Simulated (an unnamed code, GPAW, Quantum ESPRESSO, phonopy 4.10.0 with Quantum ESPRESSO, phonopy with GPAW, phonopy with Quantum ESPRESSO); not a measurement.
## Sr2C (Fm-3m): zone-centre modes from displaced atoms: from forces to phonons, Quantum ESPRESSO LDA (own cell)

phonopy 4.10.0 with Quantum ESPRESSO 7.5; DFT LDA, plane waves, GBRV ultrasoft pseudopotentials.

The structure was built from a prototype and need not be the compound's stable phase.

It takes space group Fm-3m (No. 225, cubic). The conventional cell has a = 6.519 Å, b = 6.519 Å, c = 6.519 Å, α = 90.00°, β = 90.00°, γ = 90.00°. Nearest to C lie 8 Sr at 2.82 Å. Sr has 4 C at 2.82 Å nearest. Farther neighbours are not listed.

Numbers from this step:

- highest optical zone-centre mode (no LO-TO term): 245.4 cm⁻¹
- lowest optical zone-centre mode: 128.1 cm⁻¹

No LO-TO term; unit eigenvectors of the mass-weighted matrix. The modes at Γ (shares of kinetic energy by element, %):

```
mode  frequency (cm⁻¹)  symmetry  C %  Sr %
   1               0.0       T1u    6    94
   2               0.0       T1u    6    94
   3               0.0       T1u    6    94
   4             128.1       T2g    0   100
   5             128.1       T2g    0   100
   6             128.1       T2g    0   100
   7             245.4       T1u   94     6
   8             245.4       T1u   94     6
   9             245.4       T1u   94     6
```

Displacements in mode 5 (128.1 cm⁻¹), the largest set to 1:
```
C1   0.00  0.00  0.00
Sr2 -1.00  0.00  0.00
Sr3  1.00  0.00  0.00
```

Displacements in mode 9 (245.4 cm⁻¹), the largest set to 1:
```
C1   1.00  0.00  0.00
Sr2 -0.07  0.00  0.00
Sr3 -0.07  0.00  0.00
```

The lowest optical mode at Γ lies at 128 cm⁻¹.

Q: Write an input that reproduces this.

The system, level and task follow from the heading and the kind of results. Meshes, cutoffs and thresholds can't be read from the results; these are the ones that the run used.

Contents of phonons.py:

```python
import numpy as np
import phonopy

ph = phonopy.load('phonopy_disp.yaml', produce_fc=False, is_nac=False)
f = np.load('forces.npy')
ph.forces = f - f.mean(axis=1, keepdims=True)
ph.produce_force_constants()
ph.symmetrize_force_constants()
ph.run_qpoints([[0, 0, 0]])
print('THz', np.round(ph.qpoints.frequencies[0], 3))
ph.set_irreps([0, 0, 0], degeneracy_tolerance=0.05)
ph.show_irreps()
```

Launch:

```bash
python phonons.py
```

Cost of the run (Quantum ESPRESSO, forces on displaced supercells, LDA, Sr2C, 3 atoms, k-mesh 12×12×12, supercell 1×1×1): 7.7 min of wall time on 4 threads of Arm Neoverse N1, shared host.

[Host names and launcher messages were left out of these logs when they were recorded.]

[Logs are printed without paths, hosts, clocks, repeated set-up lines and the standing remarks that a program may print on its own settings, such as how far it seeks lower states.]

[Hosts, paths, dates, database ids (printed as entryN), source tags and the programs' standing remarks are cut or masked in the printed files.]
